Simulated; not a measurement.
# I(V) of Ni(111) / 3 layers graphene / Ni(111)

How does Ni(111) / 3 layers graphene / Ni(111) conduct as the bias rises, and where does the voltage fall?

Calculated with an electronic-structure code; plane-wave DFT, PBE+D3(BJ), PAW files, collinear spin; relaxation of a short slab with its lowest layers held; PAW set soft_1, in the first sound run; inputs show where later runs differ.

## (1) Starting point

The cell holds 14 atoms: 8 Ni and 6 C. Cell: a = 2.492 Å, b = 2.492 Å, c = 38.107 Å, α = 90.0°, β = 90.0°, γ = 120.0°. It derives from C and Ni. Vacuum lies along c.

## (2) Relaxing the junction's middle

The distances at the junction aren't known in advance. A short slab of four layers a side finds them cheaply; its lowest layers are held. D3(BJ) dispersion is added in case the barrier binds weakly; it also acts between the metal's atoms, where it tends to overbind.

Input file input.yaml:

```yaml
crystal:
  lattice:
    - [2.4918442969, 0.0, 0.0]
    - [-1.2459221485, 2.1580004634, 0.0]
    - [0.0, 0.0, 38.1074940917]
  atoms:
    - { symbol: Ni, position: [0.0, 0.0, 0.1574493454], spin: 1.0 }
    - { symbol: Ni, position: [0.3333333333, 0.6666666667, 0.2108399552], spin: 1.0 }
    - { symbol: Ni, position: [0.6666666667, 0.3333333333, 0.2642305651], spin: 1.0 }
    - { symbol: Ni, position: [0.0, 0.0, 0.3176211749], spin: 1.0 }
    - { symbol: C, position: [0.0, 0.0, 0.3727284458] }
    - { symbol: C, position: [0.3333333333, 0.6666666667, 0.3727284458] }
    - { symbol: C, position: [0.0, 0.0, 0.4606376636] }
    - { symbol: C, position: [0.6666666667, 0.3333333333, 0.4606376636] }
    - { symbol: C, position: [0.0, 0.0, 0.5485468815] }
    - { symbol: C, position: [0.3333333333, 0.6666666667, 0.5485468815] }
    - { symbol: Ni, position: [0.0, 0.0, 0.6036541524], spin: 1.0 }
    - { symbol: Ni, position: [0.3333333333, 0.6666666667, 0.6570447622], spin: 1.0 }
    - { symbol: Ni, position: [0.6666666667, 0.3333333333, 0.7104353721], spin: 1.0 }
    - { symbol: Ni, position: [0.0, 0.0, 0.7638259819], spin: 1.0 }
magnetization:
  spin_polarized: true
kpoints:
  mp_grid: { grid: [12, 12, 1] }
hamiltonian:
  xc: pbe
  dispersion: d3bj
  pseudopotentials: { kind: paw, paw: { folder: soft_1 } }
scf:
  occupations: { method: fermi_dirac, width: 0.1 }
relax:
  f_tol: 0.03
  max_steps: 80
  constraints: [{ sites: [0, 1] }]
output:
  write_potential: true
  write_density: true
  volumetric_format: npy
```

Run with:

```sh
dft run input.yaml --threads 4 --pin off --max-ram 15360MiB --backend cpu --events-out ev --progress --plain --runs-dir out
```

Numbers of over 12 decimals in the logs are rounded to 6 here.

The log of the run:

```text
Engine: dft, aarch64-unknown-linux-gnu
Pseudopotentials: kind: paw
Pseudopotential: Ni, paw, valence charge 18, recommended cutoff 420 eV (normal), soft_1/Ni.paw
Pseudopotential: C, paw, valence charge 4, recommended cutoff 420 eV (normal), soft_1/C.paw
Functional definition: PBE
  parameter kappa = 0.804
  parameter beta = 0.066725
  exchange = pbe_x(kappa = kappa, mu = beta*pi^2/3)
  correlation = pbe_c(beta = beta)
Crystal: 14 atoms, lattice volume = 204.919 Å³
Basis set: ecut = 420 eV, 3877 PW (Γ), exchange–correlation on 36×36×512 points (8 copies of the dense FFT grid, shifted against one another)
Bands: 106, of which v1, the nominal top of the filled ones, is band 84 counted from 1 (83 counted from 0)
Symmetry: 6 space group operations
Space group: P3m1 (ITA 156), of the structure as read, at distance tolerance 5.9e-5 Å
Magnetic group: BNS 156.49 (UNI 1279), of the structure as read, at distance tolerance 5.9e-5 Å
k-points: 19 of 144 (time reversal used)
Non-local potential: Ni, projectors of the file, l = 0: 3, l = 1: 2, l = 2: 3, l = 3: 1
Non-local potential: C, projectors of the file, l = 0: 2, l = 1: 2, l = 2: 1
PAW form: soft (Blöchl's): semilocal exchange-correlation on the pseudo side does not see the compensation charge
PAW one-centre angular grid: Ni, 590 points (default); XC on 64 Gauss nodes
PAW one-centre angular grid: C, 110 points (default); XC on 64 Gauss nodes
Starting moments: Σ|m| = 8 μB on 8 of 14 sites
Initial wavefunctions: pseudopotential atomic-orbital guess
Functional: x = pbe(κ = 0.804, μ = 0.219515), c = pbe(β = 0.066725)
SCF iter   1: F=—  HF=-48220.860152 eV  |F-HF|=—  |Δ(HF+E_count)|=         —  Δρ=4.14e-2 (↑3.48e-2 ↓4.14e-2)  dr2=1.19e1  dr2_m=1.23e-1  M=7.099 μB ∫|m|=7.580 μB  β_m=0.30  ethr=3.10e-3  ⟨swp⟩=6.9  Hψ=16415  notcnv=0  defer=116
Mixer restart at iter 1: flushing history
preconditioner: auto → LDOS  [metal: Δε(μ)=0.007 eV  Ē_g=9.120 eV  σ=0.100 eV  W_gap=0.02  n_scr=32 (ndim 8)  ℏωp=26.5 eV  f_vac=0.313  D(μ)=14.84/eV (n_scr^D=204)]
spin=Collinear: LDOS preconditioning applied to the charge; magnetization (m = ρ↑ − ρ↓) channel mixes plain (no charge-response kernel on spin).
SCF iter   2: F=—  HF=-48220.616642 eV  |F-HF|=—  |Δ(HF+E_count)|=   2.44e-1  Δρ=2.25e-2 (↑2.25e-2 ↓2.21e-2)  dr2=5.28e0  dr2_m=5.84e-2  M=6.829 μB ∫|m|=7.413 μB  β_m=0.41  ethr=3.10e-3  ⟨swp⟩=2.3  Hψ=6994  notcnv=0  defer=300
SCF iter   3: F=—  HF=-48223.193394 eV  |F-HF|=—  |Δ(HF+E_count)|=    2.58e0  Δρ=1.41e-2 (↑1.41e-2 ↓1.21e-2)  dr2=2.64e0  dr2_m=5.30e-2  M=6.479 μB ∫|m|=7.207 μB  β_m=0.48  ethr=3.10e-3  ⟨swp⟩=2.2  Hψ=6475  notcnv=0  defer=300
SCF iter   4: F=—  HF=-48224.386710 eV  |F-HF|=—  |Δ(HF+E_count)|=    1.19e0  Δρ=1.27e-2 (↑6.37e-3 ↓1.27e-2)  dr2=1.36e0  dr2_m=1.16e-1  M=5.894 μB ∫|m|=6.787 μB  β_m=0.64  ethr=1.57e-3  ⟨swp⟩=2.3  Hψ=5561  notcnv=0  defer=307
SCF iter   5: F=—  HF=-48224.882247 eV  |F-HF|=—  |Δ(HF+E_count)|=   4.96e-1  Δρ=7.57e-3 (↑7.57e-3 ↓6.32e-3)  dr2=1.37e-1  dr2_m=6.98e-2  M=5.329 μB ∫|m|=6.303 μB  β_m=0.75  ethr=8.10e-4  ⟨swp⟩=2.1  Hψ=5868  notcnv=0  defer=307
SCF iter   6: F=—  HF=-48224.941854 eV  |F-HF|=—  |Δ(HF+E_count)|=         —  Δρ=1.02e-2 (↑5.32e-3 ↓1.02e-2)  dr2=1.12e-1  dr2_m=8.72e-2  M=4.839 μB ∫|m|=5.742 μB  β_m=0.75  ethr=8.17e-5  ⟨swp⟩=2.9  Hψ=8621  notcnv=0  defer=318
SCF iter   7: F=—  HF=-48224.917594 eV  |F-HF|=—  |Δ(HF+E_count)|=   2.43e-2  Δρ=1.95e-3 (↑1.95e-3 ↓1.84e-3)  dr2=5.62e-2  dr2_m=1.45e-3  M=4.794 μB ∫|m|=5.649 μB  β_m=0.70  ethr=6.65e-5  ⟨swp⟩=2.0  Hψ=7008  notcnv=0  defer=325
SCF iter   8: F=—  HF=-48224.916802 eV  |F-HF|=—  |Δ(HF+E_count)|=   7.91e-4  Δρ=1.69e-3 (↑1.69e-3 ↓1.47e-3)  dr2=2.99e-2  dr2_m=5.00e-4  M=4.812 μB ∫|m|=5.653 μB  β_m=0.56  ethr=3.35e-5  ⟨swp⟩=2.2  Hψ=6443  notcnv=0  defer=323
SCF iter   9: F=—  HF=-48224.912531 eV  |F-HF|=—  |Δ(HF+E_count)|=   4.27e-3  Δρ=5.62e-4 (↑5.53e-4 ↓5.62e-4)  dr2=1.16e-3  dr2_m=4.37e-4  M=4.810 μB ∫|m|=5.645 μB  β_m=0.49  ethr=1.78e-5  ⟨swp⟩=2.1  Hψ=5420  notcnv=0  defer=322
SCF iter  10: F=—  HF=-48224.912238 eV  |F-HF|=—  |Δ(HF+E_count)|=   2.93e-4  Δρ=3.19e-4 (↑3.19e-4 ↓3.01e-4)  dr2=7.46e-5  dr2_m=1.72e-4  M=4.809 μB ∫|m|=5.640 μB  β_m=0.66  ethr=6.92e-7  ⟨swp⟩=2.4  Hψ=6786  notcnv=0  defer=322
SCF iter  11: F=—  HF=-48224.912319 eV  |F-HF|=—  |Δ(HF+E_count)|=   8.10e-5  Δρ=2.41e-4 (↑1.93e-4 ↓2.41e-4)  dr2=2.46e-4  dr2_m=2.66e-5  M=4.806 μB ∫|m|=5.632 μB  β_m=0.56  ethr=4.44e-8  ⟨swp⟩=2.3  Hψ=7537  notcnv=0  defer=322
SCF iter  12: F=—  HF=-48224.912280 eV  |F-HF|=—  |Δ(HF+E_count)|=   3.91e-5  Δρ=5.53e-5 (↑4.78e-5 ↓5.53e-5)  dr2=1.96e-5  dr2_m=3.14e-6  M=4.805 μB ∫|m|=5.627 μB  β_m=0.61  ethr=4.44e-8  ⟨swp⟩=2.2  Hψ=7238  notcnv=0  defer=322
SCF iter  13: F=—  HF=-48224.912282 eV  |F-HF|=—  |Δ(HF+E_count)|=   2.60e-6  Δρ=7.77e-5 (↑3.57e-5 ↓7.77e-5)  dr2=8.90e-5  dr2_m=1.09e-6  M=4.804 μB ∫|m|=5.626 μB  β_m=0.57  ethr=1.17e-8  ⟨swp⟩=2.2  Hψ=5648  notcnv=0  defer=322
SCF iter  14: F=—  HF=-48224.912282 eV  |F-HF|=—  |Δ(HF+E_count)|=   3.34e-7  Δρ=5.57e-5 (↑2.22e-5 ↓5.57e-5)  dr2=2.60e-5  dr2_m=6.21e-7  M=4.804 μB ∫|m|=5.626 μB  β_m=0.44  ethr=1.17e-8  ⟨swp⟩=2.0  Hψ=5355  notcnv=0  defer=322
SCF iter  15: F=-48224.912276 eV  HF=-48224.912281 eV  |F-HF|=5.63e-6  |Δ(HF+E_count)|=   3.57e-7  Δρ=1.87e-5 (↑6.04e-6 ↓1.87e-5)  dr2=5.87e-6  dr2_m=9.44e-8  M=4.804 μB ∫|m|=5.626 μB  ethr=1.17e-8  ⟨swp⟩=10.9  Hψ=30679  notcnv=0
SCF 1 converged in 15 iterations: F = -48224.912276 eV  dr2 = 5.87e-6
  Residual-converged pass: ⟨swp⟩=1.1  Hψ=4183  notcnv=0  max |occ|·‖R‖ = 7.0e-9 eV (tolerance 1.0e-8 eV)  dr2=5.87e-6  dr2_m=9.44e-8  dr2_onsite=2.38e-7  max |Δocc| = 1.5e-11
  greatest PAW one-centre occupation: 1.001 electrons in one spin orbital (limit 2), on the Ni atom at site 3 (counted from 0), in its partial waves of l = 1
relax step   1: F+E_penalty+E_count = -48224.91227584 eV  Δ(F+E_penalty+E_count) = +0.000e0 eV  max|allowed force component| = 2.633e-1 eV/Å  Δτ_max = 0.0000 Å  (15 SCF iters, dr2 threshold 2.25e-5 eV, accepted)
Initial density: handed on by an earlier stage of this run
Starting moments: Σ|m| = 8 μB on 8 of 14 sites; this step starts from the density that it was given
Initial wavefunctions: those handed on with the density
iter 1 solved again at ethr=6.92e-5 eV; its pass at ethr=3.10e-3 eV (dr2=1.16e-1 eV) is discarded
SCF iter   1: F=—  HF=-48224.934889 eV  |F-HF|=—  |Δ(HF+E_count)|=         —  Δρ=3.79e-3 (↑2.43e-3 ↓3.79e-3)  dr2=1.10e-1  dr2_m=7.85e-3  M=4.807 μB ∫|m|=5.624 μB  β_m=0.30  ethr=6.92e-5  ⟨swp⟩=1.9  Hψ=14761  notcnv=0  defer=297
[...]
SCF iter   7: F=—  HF=-48224.941178 eV  |F-HF|=—  |Δ(HF+E_count)|=   1.83e-6  Δρ=2.97e-5 (↑1.52e-5 ↓2.97e-5)  dr2=2.51e-6  dr2_m=4.40e-7  M=4.811 μB ∫|m|=5.623 μB  β_m=0.55  ethr=2.71e-9  ⟨swp⟩=2.2  Hψ=6847  notcnv=0  defer=269
SCF iter   8: F=—  HF=-48224.941178 eV  |F-HF|=—  |Δ(HF+E_count)|=   8.82e-8  Δρ=1.34e-5 (↑1.34e-5 ↓9.52e-6)  dr2=7.65e-6  dr2_m=1.34e-7  M=4.811 μB ∫|m|=5.623 μB  β_m=0.48  ethr=1.50e-9  ⟨swp⟩=2.6  Hψ=7406  notcnv=0  defer=268
SCF iter   9: F=—  HF=-48224.941178 eV  |F-HF|=—  |Δ(HF+E_count)|=   5.68e-9  Δρ=9.82e-6 (↑9.82e-6 ↓9.17e-6)  dr2=5.27e-6  dr2_m=6.51e-8  M=4.811 μB ∫|m|=5.623 μB  β_m=0.41  ethr=1.50e-9  ⟨swp⟩=1.5  Hψ=4151  notcnv=0  defer=268
SCF iter  10: F=—  HF=-48224.941178 eV  |F-HF|=—  |Δ(HF+E_count)|=   1.25e-7  Δρ=5.55e-6 (↑3.52e-6 ↓5.55e-6)  dr2=1.14e-7  dr2_m=4.60e-9  M=4.811 μB ∫|m|=5.623 μB  β_m=0.35  ethr=1.50e-9  ⟨swp⟩=1.7  Hψ=4400  notcnv=0  defer=269
SCF iter  11: F=—  HF=-48224.941178 eV  |F-HF|=—  |Δ(HF+E_count)|=   2.75e-8  Δρ=2.21e-6 (↑1.34e-6 ↓2.21e-6)  dr2=5.39e-8  dr2_m=3.05e-9  M=4.811 μB ∫|m|=5.623 μB  β_m=0.48  ethr=6.76e-11  ⟨swp⟩=2.2  Hψ=5947  notcnv=0  defer=269
SCF iter  12: F=—  HF=-48224.941178 eV  |F-HF|=—  |Δ(HF+E_count)|=   1.69e-8  Δρ=1.02e-6 (↑7.27e-7 ↓1.02e-6)  dr2=1.65e-8  dr2_m=1.07e-9  M=4.811 μB ∫|m|=5.623 μB  β_m=0.63  ethr=3.21e-11  ⟨swp⟩=1.6  Hψ=4440  notcnv=0  defer=269
SCF iter  13: F=—  HF=-48224.941178 eV  |F-HF|=—  |Δ(HF+E_count)|=   4.55e-9  Δρ=3.88e-6 (↑5.03e-7 ↓3.88e-6)  dr2=3.78e-7  dr2_m=5.83e-9  M=4.811 μB ∫|m|=5.623 μB  β_m=0.69  ethr=9.81e-12  ⟨swp⟩=1.8  Hψ=5572  notcnv=0  defer=269
SCF iter  14: F=—  HF=-48224.941178 eV  |F-HF|=—  |Δ(HF+E_count)|=   2.66e-9  Δρ=2.06e-6 (↑4.36e-7 ↓2.06e-6)  dr2=1.12e-7  dr2_m=1.35e-9  M=4.811 μB ∫|m|=5.623 μB  β_m=0.58  ethr=9.81e-12  ⟨swp⟩=1.1  Hψ=4030  notcnv=0  defer=269
SCF iter  15: F=-48224.941178 eV  HF=-48224.941178 eV  |F-HF|=3.78e-8  |Δ(HF+E_count)|=  1.53e-10  Δρ=1.32e-6 (↑3.84e-7 ↓1.32e-6)  dr2=3.82e-8  dr2_m=4.52e-10  M=4.811 μB ∫|m|=5.623 μB  ethr=9.81e-12  ⟨swp⟩=7.6  Hψ=21322  notcnv=0
SCF 5 converged in 15 iterations: F = -48224.941178 eV  dr2 = 3.82e-8
relax step   5: F+E_penalty+E_count = -48224.94117797 eV  Δ(F+E_penalty+E_count) = -7.319e-4 eV  max|allowed force component| = 5.475e-3 eV/Å  Δτ_max = 0.0257 Å  (15 SCF iters, accepted)
NSCF: frozen V_eff on 19 k-points
the band table was solved once a step of the walk had ended and its energy, with any forces and stress, was formed, with the checks that follow a solve (20598 applications of the Hamiltonian). They found nothing against the state; the energy, forces and stress were not computed again (output.eigenvalues in the input reference)
WARN: The output density's exchange-correlation potential varies sharply where the density is thin. Do not read a vacuum level from v_tot or v_xc, or from such a field of the output density. On a cell that repeats whose density bears no net charge and no dipole along the vacuum's axis use v_es (v_loc + v_h of the components); under efield.dipole_correction with no amplitude use v_es + v_field, which holds any externa [...]
an SCF from antiferromagnetic starting moments (-1.00, -1.00, -1.00, -1.00, 0.00, 0.00, 0.00, 0.00, 0.00, 0.00, 1.00, 1.00, 1.00, 1.00 Bohr magnetons, atom by atom) was not made, so that it is not known whether that order lies lower: the deck asks for what bars it, or types moments that do (magnetization.spin_polarized, in the input reference, names some of the keys), or the run goes by scf.lower_state_search: light, the default, which as a rule tries one only behind a close that has lost an order of both signs, or on which an open d or half-filled 4f shell of a PAW file has lost a moment that was set nearer to Hund's than to what is left; [rest of the remark cut]
SCF converged after 15 iterations
Magnetization: 4.8106 μB (86.4053 up, 81.5947 down)
Absolute magnetization: 5.6307 μB (∫|ρ↑−ρ↓|, with the PAW one-centre terms)
Spin contamination: 0.0789 ħ² per cell (⟨S²⟩ above its minimum at these occupations)
Per-site moments (μB) at R_I (Å): [(0.686594, 1.027886), (0.698030, 1.011881), (0.648659, 1.011881), (0.532309, 0.871073), (-0.011695, 0.593450), (0.019187, 0.593450), (-0.00113063, 0.593450), (0.000658095, 0.593450), (-0.012266, 0.593454), (0.016879, 0.593454), (0.511438, 0.880466), (0.626579, 1.013288), (0.703634, 1.013288), (0.691964, 1.014019)]
Free energy (F): -48224.941178 eV
Harris-Foulkes:  -48224.941178 eV  (|F-HF|=3.78e-8)
Internal energy: -48224.474282 eV  (E = F + TS)
E sigma→0 (E₀):  -48224.707730 eV
Entropy (-TS):   -0.466896 eV (-33.350 meV/atom)
Fermi energy:    8.031158 eV
--- Per-component energies (eV) ---
  E_band       = -3768.865036
  E_kinetic    = 3245.080792
  E_local      = -283614.293158  (includes V_loc(G=0)·N_el)
  E_nonlocal   = -795.005660
  E_hartree    = 141874.844609
  E_xc         = -1182.481803
  E_vxc        = -1509.125629  (∫ρ·V_xc dr)
  E_paw        = -13857.872909  (= ΣΔE_a)
  E_vpaw       = -4845.194544  (= ΣTr[D̂ρ^β])
  E_aug_tail   = 0.007928  (compensation charges beyond the density's cutoff)
  E_ewald      = 106109.305885
  E_disp       = -4.059966  (pairwise vdW)
  E_smearing   = -0.466896  (= −TS)
  E_closure    = 0.000000  (closes the sum)
  Σ components = -48224.941178   (vs F -48224.941178, Δ=0.00e0)
--- Forces (eV/Å), atoms counted from 1 ---
  atom   1  Ni    -0.00000000     0.00000000     0.21928117
  atom   2  Ni     0.00000000     0.00000000    -0.21010440
  atom   3  Ni    -0.00000000    -0.00000000     0.00002634
  atom   4  Ni     0.00000000     0.00000000    -0.00009342
  atom   5  C      0.00000000     0.00000000    -0.00070988
  atom   6  C     -0.00000000    -0.00000000     0.00049241
  atom   7  C      0.00000000    -0.00000000     0.00101749
  atom   8  C      0.00000000     0.00000000     0.00088815
  atom   9  C      0.00000000     0.00000000     0.00164539
  atom  10  C     -0.00000000    -0.00000000    -0.00547518
  atom  11  Ni     0.00000000     0.00000000    -0.00092136
  atom  12  Ni    -0.00000000     0.00000000    -0.00100916
  atom  13  Ni     0.00000000     0.00000000    -0.00164755
  atom  14  Ni     0.00000000    -0.00000000    -0.00338901
  max |Σ_I F_I| component: 9.96e-7 eV/Å
--- Band table (eV; the first three rows and the last of 38) ---
  k-point 0 ↑: bands = [... 80 lower, 6.8352, 6.8352, 7.1701, 7.1701, 7.1819, 7.1819, 7.3933, 7.3933, ... 18 higher]
  k-point 1 ↑: bands = [... 80 lower, 6.8643, 6.8648, 6.9240, 6.9341, 7.1699, 7.1833, 7.3699, 7.3859, ... 18 higher]
  k-point 2 ↑: bands = [... 80 lower, 6.8842, 6.8844, 6.9623, 6.9763, 7.1702, 7.1861, 7.4076, 7.4241, ... 18 higher]
  k-point 18 ↓: bands = [... 80 lower, 8.0421, 8.0509, 8.0989, 8.1531, 8.2479, 8.6156, 8.7070, 12.9978, ... 18 higher]
--- Relaxed structure (5 steps of the walk, 5 accepted, 0 SCFs on fresh bases) ---
  F+E_penalty+E_count = -48224.94117797 eV   max|allowed force component| = 5.475e-3 eV/Å
  atoms:
    - { symbol: Ni, position: [-2.3790493384478592e-17, 2.5112187459374576e-17, 0.1574493454] }
    - { symbol: Ni, position: [0.333333, 0.666667, 0.210840] }
    - { symbol: Ni, position: [0.666667, 0.333333, 0.262979] }
    - { symbol: Ni, position: [-2.1191938048587705e-17, 2.5112187459374545e-17, 0.315325] }
    - { symbol: C, position: [-2.1539239687484108e-17, 2.5112187459374557e-17, 0.370740] }
    - { symbol: C, position: [0.333333, 0.666667, 0.370763] }
    - { symbol: C, position: [-2.093034025093986e-17, 2.5112187459374496e-17, 0.458111] }
    - { symbol: C, position: [0.666667, 0.333333, 0.458112] }
    - { symbol: C, position: [-2.067393450738721e-17, 2.5112187459374576e-17, 0.545793] }
    - { symbol: C, position: [0.333333, 0.666667, 0.545656] }
    - { symbol: Ni, position: [-2.1697581987556863e-17, 2.5112187459374585e-17, 0.601805] }
    - { symbol: Ni, position: [0.333333, 0.666667, 0.654233] }
    - { symbol: Ni, position: [0.666667, 0.333333, 0.706482] }
    - { symbol: Ni, position: [-1.808839287895754e-17, 2.511218745937459e-17, 0.758788] }
```

Wall time 3.7 min (4 threads of Arm Neoverse V1, shared host); peak memory 1.1 GiB; 15 min of CPU time.

Step by step:

```tsv
step	energy less that of the first step (eV)	largest force component (eV/Å)
1	0.0000	0.2633
2	-0.0180	0.1690
3	-0.0254	0.0540
4	-0.0282	0.0765
5	-0.0289	0.0055
```

Forces are held to the 6 operations that the run works with; a distortion that breaks them can't arise in this run.

The atoms that moved most (Å):

```tsv
atom	dx	dy	dz	length
Ni14	0.000	0.000	-0.192	0.192
Ni13	0.000	0.000	-0.151	0.151
C10	0.000	0.000	-0.110	0.110
Ni12	0.000	0.000	-0.107	0.107
C9	0.000	0.000	-0.105	0.105
C7	0.000	0.000	-0.096	0.096
C8	0.000	0.000	-0.096	0.096
Ni4	0.000	0.000	-0.087	0.087
```

This step gave:

```
free energy             : -48224.9412 eV
energy at zero smearing : -48224.7077 eV
Fermi energy            : 8.031 eV
magnetization           : 4.811 μB
absolute magnetization  : 5.631 μB
```

The largest force component on a free atom ends at 0.0055 eV/Å, under the tolerance of 0.03, after 5 steps.

(Part 1 of 3 ends here.)

[Logs are printed without paths, hosts, clocks, repeated set-up lines and the standing remarks that a program may print on its own settings, such as how far it seeks lower states.]

[Hosts, paths, dates, database ids (printed as entryN), source tags and the programs' standing remarks are cut or masked in the printed files.]
